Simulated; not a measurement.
# 1T-MgBr2 bilayer (AA) in a perpendicular field

Aim: how the 1T-MgBr2 bilayer (AA) screens a field along its normal, and what the field does to its bands. A positive field points along +c.

Calculated with an electronic-structure code; plane-wave DFT, PBE-D3(BJ), built-in PAW.

## Step 1: The structure

The cell holds 6 atoms: 4 Br and 2 Mg. Cell: a = 3.880 Å, b = 3.880 Å, c = 47.352 Å, α = 90.0°, β = 90.0°, γ = 120.0°. Regions: layer 1: 1T-MgBr2, 3 atoms (2 Br and 1 Mg); layer 2: 1T-MgBr2, 3 atoms (2 Br and 1 Mg). Vacuum lies along c.

## Step 2: Relaxing the slab

The starting cell is a guess, so the in-plane lattice and the atoms are relaxed first, with the slab cut off from its images along the normal.

Contents of input.yaml:

```yaml
crystal:
  lattice:
    - [3.88, 0.0, 0.0]
    - [-1.94, 3.3601785667, 0.0]
    - [0.0, 0.0, 47.3524247274]
  atoms:
    - { symbol: Br, position: [0.6666666667, 0.3333333333, 0.4139175578] }
    - { symbol: Mg, position: [0.0, 0.0, 0.4400641847] }
    - { symbol: Br, position: [0.3333333333, 0.6666666667, 0.4662108116] }
    - { symbol: Br, position: [0.6666666667, 0.3333333333, 0.5337891884] }
    - { symbol: Mg, position: [0.0, 0.0, 0.5599358153] }
    - { symbol: Br, position: [0.3333333333, 0.6666666667, 0.5860824422] }
  periodic: [true, true, false]
kpoints:
  mp_grid: { grid: [12, 12, 1] }
hamiltonian:
  xc: pbe
  dispersion: d3bj
scf:
  occupations: { method: fermi_dirac, width: 0.05 }
  convergence: { dr2_threshold: 1.0e-09 }
relax:
  f_tol: 0.004
  max_steps: 90
  cell: {}
output:
  write_potential: true
  write_density: true
  volumetric_format: npy
```

Started as:

```sh
$ dft run input.yaml --threads 4 --pin off --max-ram 8192MiB --backend cpu --events-out ev --progress --plain --runs-dir out
```

Numbers of over 12 decimals in the logs are rounded to 6 here.

The log of the run:

```text
Warning: relax.cell: scf.convergence.dr2_threshold = 1e-9 eV is looser than the 1.82088266417e-10 eV advised for a relaxation that steers and ends on the stress (1e-10 eV for each atom of the cell: 6, times the square of relax.cell.stress_2d_tol = 0.05 N/m over 18.2 Å (the atoms' height at the walk's start and 5 Å past either face), 2.754e-2 GPa, over a crystal's default 0.05). What an SCF threshold leaves in a stress goes as its square root, and in the free energy as the threshold itself, and one threshold admits the most on a small cell: [figures from the program's tests cut] Set scf.convergence.dr2_threshold to 1.82088266417e-10 eV or tighter. [rest of the remark cut]
Engine: dft, x86_64-unknown-linux-gnu
Pseudopotentials: kind: paw
Pseudopotential: Br, paw, valence charge 7, recommended cutoff 420 eV (normal), Br.paw
Pseudopotential: Mg, paw, valence charge 10, recommended cutoff 420 eV (normal), Mg.paw
Functional definition: PBE
  parameter kappa = 0.804
  parameter beta = 0.066725
  exchange = pbe_x(kappa = kappa, mu = beta*pi^2/3)
  correlation = pbe_c(beta = beta)
Crystal: 6 atoms, lattice volume = 617.357 Å³
Basis set: ecut = 420 eV, 12171 PW (Γ), exchange–correlation on 54×54×640 points (8 copies of the dense FFT grid, shifted against one another)
Bands: 30, of which v1, the nominal top of the filled ones, is band 24 counted from 1 (23 counted from 0)
Symmetry: 12 space group operations
Space group: P-3m1 (ITA 164), of the structure as read, at distance tolerance 8.5e-5 Å
k-points: 19 of 144
Non-local potential: Br, projectors of the file, l = 0: 2, l = 1: 2, l = 2: 2
Non-local potential: Mg, projectors of the file, l = 0: 3, l = 1: 2, l = 2: 1
PAW form: soft (Blöchl's): semilocal exchange-correlation on the pseudo side does not see the compensation charge
PAW one-centre angular grid: Br, 110 points (default); XC on 64 Gauss nodes
PAW one-centre angular grid: Mg, 110 points (default); XC on 64 Gauss nodes
Initial density: superposition of atomic densities (neutral atoms: chi_scale 0, normalization atom), corrected by the library's trained network
Initial wavefunctions: pseudopotential atomic-orbital guess
Functional: x = pbe(κ = 0.804, μ = 0.219515), c = pbe(β = 0.066725)
SCF iter   1: F=—  HF=-14989.804350 eV  |F-HF|=—  |Δ(HF+E_count)|=         —  Δρ=2.76e-4  dr2=5.61e-4  ethr=1.77e-3  ⟨swp⟩=18.9  Hψ=5090  notcnv=0
preconditioner: auto → Resta (q_TF=auto, 1.782 Å⁻¹)  ε∞=1.5  [insulator: Δε(μ)=4.600 eV  Ē_g=11.747 eV  σ=0.050 eV  W_gap=1.00  n_scr=26 (ndim 8)  ℏωp=8.5 eV  f_vac=0.747  D(μ)=0.00/eV (n_scr^D=0)  ε∞_Penn≈1.5  vacuum switching on, ρ_ref=1.0e-2 e/Å³]
SCF iter   2: F=—  HF=-14989.806560 eV  |F-HF|=—  |Δ(HF+E_count)|=   2.21e-3  Δρ=1.56e-4  dr2=1.56e-4  ethr=1.17e-6  ⟨swp⟩=4.6  Hψ=1945  notcnv=0  defer=30
SCF iter   3: F=—  HF=-14989.806779 eV  |F-HF|=—  |Δ(HF+E_count)|=   2.19e-4  Δρ=4.65e-5  dr2=2.98e-5  ethr=3.26e-7  ⟨swp⟩=3.2  Hψ=1212  notcnv=0  defer=30
SCF iter   4: F=—  HF=-14989.806840 eV  |F-HF|=—  |Δ(HF+E_count)|=   6.09e-5  Δρ=2.01e-5  dr2=3.21e-6  ethr=6.21e-8  ⟨swp⟩=2.5  Hψ=817  notcnv=0  defer=30
SCF iter   5: F=—  HF=-14989.806907 eV  |F-HF|=—  |Δ(HF+E_count)|=   6.75e-5  Δρ=7.58e-6  dr2=5.63e-7  ethr=6.69e-9  ⟨swp⟩=3.4  Hψ=1068  notcnv=0  defer=30
SCF iter   6: F=—  HF=-14989.806908 eV  |F-HF|=—  |Δ(HF+E_count)|=   6.69e-7  Δρ=2.85e-6  dr2=6.98e-8  ethr=1.17e-9  ⟨swp⟩=2.8  Hψ=1028  notcnv=0  defer=30
SCF iter   7: F=—  HF=-14989.806908 eV  |F-HF|=—  |Δ(HF+E_count)|=   7.08e-8  Δρ=7.10e-7  dr2=2.92e-9  ethr=1.45e-10  ⟨swp⟩=2.5  Hψ=869  notcnv=0  defer=30
SCF iter   8: F=-14989.806908 eV  HF=-14989.806908 eV  |F-HF|=5.69e-10  |Δ(HF+E_count)|=   6.46e-9  Δρ=1.10e-7  dr2=7.78e-11  ethr=2.08e-12  ⟨swp⟩=11.8  Hψ=4459  notcnv=0
SCF 1 converged in 8 iterations: F = -14989.806908 eV  dr2 = 7.78e-11
  greatest PAW one-centre occupation: 1.000 electrons in one spin orbital (limit 2), on the Mg atom at site 4 (counted from 0), in its partial waves of l = 0
relax step   1: F+E_penalty+E_count = -14989.80690823 eV  Δ(F+E_penalty+E_count) = +0.000e0 eV  max|allowed force component| = 1.806e0 eV/Å  Δτ_max = 0.0000 Å  P = +6.477 N/m  Ω = 617.357 Å³  fix = [c, alpha, beta]  reactions: c +0.000 N/m  (8 SCF iters, accepted)
Crystal: 6 atoms, lattice volume = 619.055 Å³
Basis set: ecut = 420 eV, 12207 PW (Γ), exchange–correlation on 54×54×640 points (8 copies of the dense FFT grid, shifted against one another)
Initial density: handed on by an earlier stage of this run
Initial wavefunctions: those handed on with the density
iter 1 solved again at ethr=2.77e-4 eV; its pass at ethr=3.10e-3 eV (dr2=1.33e-1 eV) is discarded
SCF iter   1: F=—  HF=-14990.613137 eV  |F-HF|=—  |Δ(HF+E_count)|=         —  Δρ=3.08e-3  dr2=1.16e-1  ethr=2.77e-4  ⟨swp⟩=2.5  Hψ=4563  notcnv=0
preconditioner: auto → Resta (q_TF=auto, 1.782 Å⁻¹)  ε∞=1.5  [insulator: Δε(μ)=4.464 eV  Ē_g=11.417 eV  σ=0.050 eV  W_gap=1.00  n_scr=26 (ndim 8)  ℏωp=8.4 eV  f_vac=0.739  D(μ)=0.00/eV (n_scr^D=0)  ε∞_Penn≈1.5  vacuum switching on, ρ_ref=9.5e-3 e/Å³]
SCF iter   2: F=—  HF=-14990.583819 eV  |F-HF|=—  |Δ(HF+E_count)|=   2.93e-2  Δρ=1.35e-3  dr2=9.63e-3  ethr=2.41e-4  ⟨swp⟩=3.8  Hψ=1076  notcnv=0
SCF iter   3: F=—  HF=-14990.582641 eV  |F-HF|=—  |Δ(HF+E_count)|=   1.18e-3  Δρ=6.17e-4  dr2=2.05e-3  ethr=2.01e-5  ⟨swp⟩=2.5  Hψ=935  notcnv=0
SCF iter   4: F=—  HF=-14990.582777 eV  |F-HF|=—  |Δ(HF+E_count)|=   1.36e-4  Δρ=1.07e-4  dr2=2.80e-4  ethr=4.27e-6  ⟨swp⟩=2.5  Hψ=952  notcnv=0
SCF iter   5: F=—  HF=-14990.582739 eV  |F-HF|=—  |Δ(HF+E_count)|=   3.89e-5  Δρ=4.30e-5  dr2=2.01e-5  ethr=5.83e-7  ⟨swp⟩=2.5  Hψ=861  notcnv=0
SCF iter   6: F=—  HF=-14990.582764 eV  |F-HF|=—  |Δ(HF+E_count)|=   2.52e-5  Δρ=1.10e-5  dr2=1.03e-6  ethr=4.19e-8  ⟨swp⟩=2.7  Hψ=1035  notcnv=0
SCF iter   7: F=—  HF=-14990.582825 eV  |F-HF|=—  |Δ(HF+E_count)|=   6.12e-5  Δρ=2.10e-6  dr2=2.28e-8  ethr=2.15e-9  ⟨swp⟩=3.0  Hψ=1069  notcnv=0
SCF iter   8: F=-14990.582825 eV  HF=-14990.582825 eV  |F-HF|=4.75e-10  |Δ(HF+E_count)|=   2.71e-8  Δρ=3.67e-7  dr2=7.98e-10  ethr=2.08e-12  ⟨swp⟩=10.5  Hψ=5088  notcnv=0
SCF 2 converged in 8 iterations: F = -14990.582825 eV  dr2 = 7.98e-10
relax step   2: F+E_penalty+E_count = -14990.58282502 eV  Δ(F+E_penalty+E_count) = -7.759e-1 eV  max|allowed force component| = 3.310e-1 eV/Å  Δτ_max = 0.1998 Å  P = +0.021 N/m  Ω = 619.055 Å³  energy of the carried Pulay correction = -2.984e-5 eV  fix = [c, alpha, beta]  reactions: c +0.000 N/m  (8 SCF iters, accepted)
Crystal: 6 atoms, lattice volume = 615.400 Å³
[...]
SCF iter   4: F=—  HF=-14990.656396 eV  |F-HF|=—  |Δ(HF+E_count)|=   6.09e-4  Δρ=1.16e-4  dr2=1.72e-4  ethr=6.04e-6  ⟨swp⟩=2.7  Hψ=939  notcnv=0  defer=1
SCF iter   5: F=—  HF=-14990.656372 eV  |F-HF|=—  |Δ(HF+E_count)|=   2.44e-5  Δρ=4.34e-5  dr2=8.43e-6  ethr=3.57e-7  ⟨swp⟩=3.0  Hψ=1036  notcnv=0  defer=1
SCF iter   6: F=—  HF=-14990.656420 eV  |F-HF|=—  |Δ(HF+E_count)|=   4.82e-5  Δρ=1.10e-5  dr2=5.11e-7  ethr=1.76e-8  ⟨swp⟩=3.1  Hψ=1134  notcnv=0  defer=1
SCF iter   7: F=—  HF=-14990.656485 eV  |F-HF|=—  |Δ(HF+E_count)|=   6.52e-5  Δρ=2.31e-6  dr2=1.75e-8  ethr=1.06e-9  ⟨swp⟩=3.2  Hψ=1211  notcnv=0  defer=2
SCF iter   8: F=-14990.656485 eV  HF=-14990.656485 eV  |F-HF|=1.84e-10  |Δ(HF+E_count)|=   2.26e-8  Δρ=2.61e-7  dr2=6.44e-10  ethr=2.08e-12  ⟨swp⟩=9.9  Hψ=4799  notcnv=0
SCF 3 converged in 8 iterations: F = -14990.656485 eV  dr2 = 6.44e-10
relax step   3: F+E_penalty+E_count = -14990.65648511 eV  Δ(F+E_penalty+E_count) = -7.366e-2 eV  max|allowed force component| = 1.506e-1 eV/Å  Δτ_max = 0.2000 Å  P = -0.931 N/m  Ω = 615.400 Å³  energy of the carried Pulay correction = +3.448e-5 eV  fix = [c, alpha, beta]  reactions: c -0.000 N/m  (8 SCF iters, accepted)
[...]
relax step   4: F+E_penalty+E_count = -14990.67681633 eV  Δ(F+E_penalty+E_count) = -2.033e-2 eV  max|allowed force component| = 9.937e-2 eV/Å  Δτ_max = 0.1139 Å  P = -0.736 N/m  Ω = 610.798 Å³  energy of the carried Pulay correction = +1.160e-4 eV  fix = [c, alpha, beta]  reactions: c -0.000 N/m  (8 SCF iters, accepted)
[...]
relax step   5: F+E_penalty+E_count = -14990.68536802 eV  Δ(F+E_penalty+E_count) = -8.552e-3 eV  max|allowed force component| = 1.899e-2 eV/Å  Δτ_max = 0.0455 Å  P = -0.194 N/m  Ω = 601.566 Å³  energy of the carried Pulay correction = +2.815e-4 eV  fix = [c, alpha, beta]  reactions: c -0.000 N/m  (8 SCF iters, accepted)
[...]
relax step   6: F+E_penalty+E_count = -14990.68604057 eV  Δ(F+E_penalty+E_count) = -6.725e-4 eV  max|allowed force component| = 9.832e-3 eV/Å  Δτ_max = 0.0179 Å  P = +0.004 N/m  Ω = 599.347 Å³  energy of the carried Pulay correction = +3.216e-4 eV  fix = [c, alpha, beta]  reactions: c +0.000 N/m  (7 SCF iters, accepted)
[...]
relax step   7: F+E_penalty+E_count = -14990.68613125 eV  Δ(F+E_penalty+E_count) = -9.069e-5 eV  max|allowed force component| = 1.226e-3 eV/Å  Δτ_max = 0.0095 Å  P = -0.006 N/m  Ω = 599.010 Å³  energy of the carried Pulay correction = +3.277e-4 eV  fix = [c, alpha, beta]  reactions: c -0.000 N/m  (7 SCF iters, accepted)
Initial wavefunctions: pseudopotential atomic-orbital guess (no wavefunctions were taken with the density)
iter 1 solved again at ethr=6.87e-6 eV; its pass at ethr=3.10e-3 eV (dr2=3.30e-3 eV) is discarded
SCF iter   1: F=—  HF=-14990.685726 eV  |F-HF|=—  |Δ(HF+E_count)|=         —  Δρ=7.85e-6  dr2=8.35e-8  ethr=6.87e-6  ⟨swp⟩=3.6  Hψ=6595  notcnv=0
eigensolver tolerance schedule: the retry pair's looser diagonalisation over-reported the residual by 39484.59 of it (diagonalisation noise at an unbounded share of the residual, at the tolerance the schedule requests for it); recorded, not acted on — ethr = c·dr2/N_el stays at c = 1.0e-1
preconditioner: auto → Resta (q_TF=auto, 1.791 Å⁻¹)  ε∞=1.6  [insulator: Δε(μ)=4.684 eV  Ē_g=11.325 eV  σ=0.050 eV  W_gap=1.00  n_scr=26 (ndim 8)  ℏωp=8.6 eV  f_vac=0.723  D(μ)=0.00/eV (n_scr^D=0)  ε∞_Penn≈1.6  vacuum switching on, ρ_ref=9.3e-3 e/Å³]
SCF iter   2: F=—  HF=-14990.685804 eV  |F-HF|=—  |Δ(HF+E_count)|=   7.76e-5  Δρ=4.98e-6  dr2=2.99e-8  ethr=1.74e-10  ⟨swp⟩=6.2  Hψ=2272  notcnv=0
SCF iter   3: F=—  HF=-14990.685804 eV  |F-HF|=—  |Δ(HF+E_count)|=   5.61e-8  Δρ=2.59e-6  dr2=6.57e-9  ethr=6.22e-11  ⟨swp⟩=2.8  Hψ=1106  notcnv=0
SCF iter   4: F=—  HF=-14990.685804 eV  |F-HF|=—  |Δ(HF+E_count)|=   2.63e-8  Δρ=2.80e-7  dr2=1.77e-9  ethr=1.37e-11  ⟨swp⟩=3.3  Hψ=1160  notcnv=0
SCF iter   5: F=-14990.685804 eV  HF=-14990.685804 eV  |F-HF|=5.09e-11  |Δ(HF+E_count)|=  2.66e-10  Δρ=8.94e-8  dr2=8.66e-11  ethr=2.08e-12  ⟨swp⟩=15.9  Hψ=4505  notcnv=0
SCF 8 converged in 5 iterations: F = -14990.685804 eV  dr2 = 8.66e-11
relax step   8: F+E_penalty+E_count = -14990.68580367 eV  Δ(F+E_penalty+E_count) = +3.276e-4 eV  max|allowed force component| = 1.171e-3 eV/Å  Δτ_max = 0.0000 Å  P = -0.005 N/m  Ω = 599.010 Å³  fix = [c, alpha, beta]  reactions: c -0.000 N/m  stress off target by 5.04e-3 N/m on what of the cell is left free  SCF on the basis re-selected at this cell (its energy is not comparable with the rows above)  (5 SCF iters)
basis re-selected at this cell: Δ(F+E_penalty+E_count) = +3.276e-4 eV, ΔP = +0.001 N/m vs the last step (what re-selecting the basis moved, of the pressure what is left beyond the Pulay correction that the steps carried, after the strain that the cell walked since its last selection, with what the two solves' SCF thresholds leave and, on support functions, any second-order correction that the steps lacked; it is no m [...]
SCF converged after 5 iterations
Free energy (F): -14990.685804 eV
Harris-Foulkes:  -14990.685804 eV  (|F-HF|=5.09e-11)
Internal energy: -14990.685804 eV  (E = F + TS)
E sigma→0 (E₀):  -14990.685804 eV
Fermi energy:    -4.916775 eV
--- Per-component energies (eV) ---
  E_band       = -1279.149639
  E_kinetic    = 688.356389
  E_local      = -135380.296275  (includes V_loc(G=0)·N_el)
  E_nonlocal   = 472.275822
  E_hartree    = 66768.199687
  E_xc         = -1117.794270
  E_vxc        = -491.434915  (∫ρ·V_xc dr)
  E_paw        = -9572.399028  (= ΣΔE_a)
  E_vpaw       = -104.448390  (= ΣTr[D̂ρ^β])
  E_aug_tail   = -0.000014  (compensation charges beyond the density's cutoff)
  E_ewald      = 63152.334986
  E_disp       = -1.363102  (pairwise vdW)
  E_smearing   = -0.000000  (= −TS)
  E_closure    = -0.000000  (closes the sum)
  Σ components = -14990.685804   (vs F -14990.685804, Δ=0.00e0)
--- Forces (eV/Å), atoms counted from 1 ---
  atom   1  Br     0.00000000     0.00000000    -0.00000935
  atom   2  Mg    -0.00000000     0.00000000    -0.00088953
  atom   3  Br    -0.00000000    -0.00000000    -0.00117134
  atom   4  Br     0.00000000     0.00000000     0.00117134
  atom   5  Mg     0.00000000    -0.00000000     0.00088953
  atom   6  Br    -0.00000000    -0.00000000     0.00000935
  max |Σ_I F_I| component: 1.85e-17 eV/Å
--- 2D stress c σ (N/m, compression-positive) ---
       -0.005035       0.000000      -0.000000
        0.000000      -0.005035      -0.000000
       -0.000000      -0.000000      -0.000000
  P = ½ c Tr σ = -0.0050 N/m
--- Band table (eV; the first three rows and the last of 19) ---
  k-point 0: bands = [... 20 lower, -7.3638, -7.3638, -7.3250, -7.3250, -2.6409, -2.0883, -1.2479 (-1.2479°), -1.2116 (-1.2116°), ... 2 higher]
  k-point 1: bands = [... 20 lower, -7.5533, -7.4216, -7.3893, -7.3429, -2.3431, -1.8523 (-1.8523°), -0.9622 (-0.9622°), -0.9194 (-0.9194°), ... 2 higher]
  k-point 2: bands = [... 20 lower, -7.8252, -7.4691, -7.4648, -7.4069, -1.7009, -1.3878 (-1.3878°), -0.4628 (-0.4628°), -0.3919 (-0.3919°), ... 2 higher]
  k-point 18: bands = [... 20 lower, -8.1548, -8.1548, -7.8624, -7.8624, -1.1700, -0.7581, 0.4775, 0.4775, ... 2 higher]
  ° read free of the cell's end (the report's vacuum.weakly_bound_levels)
--- Relaxed structure (7 steps of the walk, 7 accepted, 1 SCFs on fresh bases) ---
  F+E_penalty+E_count = -14990.68580367 eV   max|allowed force component| = 1.171e-3 eV/Å   (the final SCF, on the basis selected at the relaxed cell)
  cell:  # Å, volume = 599.0099 Å³
    - [3.821911, 0.0, 0]
    - [-1.910956, 3.309872, 0]
    - [0, 0, 47.3524247274]
  atoms:
    - { symbol: Br, position: [0.666667, 0.333333, 0.401557] }
    - { symbol: Mg, position: [-1.0138315623241666e-17, 0, 0.433584] }
    - { symbol: Br, position: [0.333333, 0.666667, 0.465514] }
    - { symbol: Br, position: [0.666667, 0.333333, 0.534486] }
    - { symbol: Mg, position: [1.0138315623241663e-17, 0, 0.566416] }
    - { symbol: Br, position: [0.333333, 0.666667, 0.598443] }
```

Run time: 1.9 min. Hardware: 4 threads of Intel Xeon at 2.50GHz (Skylake/Cascade Lake), shared host; peak memory 1.1 GiB; 6.9 min of CPU time.

Relaxation path:

| step | energy less that of the first step (eV) | largest force component (eV/Å) | volume (Å³) |
| --- | --- | --- | --- |
| 1 | 0.0000 | 1.8059 | 617.36 |
| 2 | -0.7759 | 0.3310 | 619.06 |
| 3 | -0.8496 | 0.1506 | 615.40 |
| 4 | -0.8699 | 0.0994 | 610.80 |
| 5 | -0.8785 | 0.0190 | 601.57 |
| 6 | -0.8791 | 0.0098 | 599.35 |
| 7 | -0.8792 | 0.0012 | 599.01 |
| 8* | -0.8789 | 0.0012 | 599.01 |

Relaxation steps marked * repeat the geometry before them on a plane-wave basis chosen anew for their cell, so energy and pressure can jump there.

Forces are held to the 12 operations that the run works with; a distortion that breaks them can't arise in this run.

| cell as run | before | after | change |
| --- | --- | --- | --- |
| a (Å) | 3.880 | 3.822 | -1.5 % |
| b (Å) | 3.880 | 3.822 | -1.5 % |

The atoms that moved most (Å, along periodic axes as changes of fractional coordinates times the final cell, across vacuum about the mean position):

```
atom     dx     dy      dz  length
 Br6  0.000  0.000   0.585   0.585
 Br1  0.000  0.000  -0.585   0.585
 Mg5  0.000  0.000   0.307   0.307
 Mg2  0.000  0.000  -0.307   0.307
 Br3  0.000  0.000  -0.033   0.033
 Br4  0.000  0.000   0.033   0.033
```

The relaxed structure:

```xyz
6
Lattice="3.8219 0.0000 0.0000 -1.9110 3.3099 0.0000 0.0000 0.0000 47.3524" Properties=species:S:1:pos:R:3
Br    1.9110    1.1033   19.0147
Mg    0.0000    0.0000   20.5313
Br    0.0000    2.2066   22.0432
Br    1.9110    1.1033   25.3092
Mg    0.0000    0.0000   26.8212
Br    0.0000    2.2066   28.3377
```

Numbers from this step:

```
gap on the k-mesh : 4.684 eV
```

The lattice constant a goes from 3.880 to 3.822 Å.

(Continued in part 2 of 2.)

[Logs are printed without paths, hosts, clocks, repeated set-up lines and the standing remarks that a program may print on its own settings, such as how far it seeks lower states.]

[Hosts, paths, dates, database ids (printed as entryN), source tags and the programs' standing remarks are cut or masked in the printed files.]

[Maps of the electrostatic potential energy from the program leave out the sawtooth potential of an applied field or a dipole correction, so their vacuum need not be flat; planar profiles and work functions include it.]
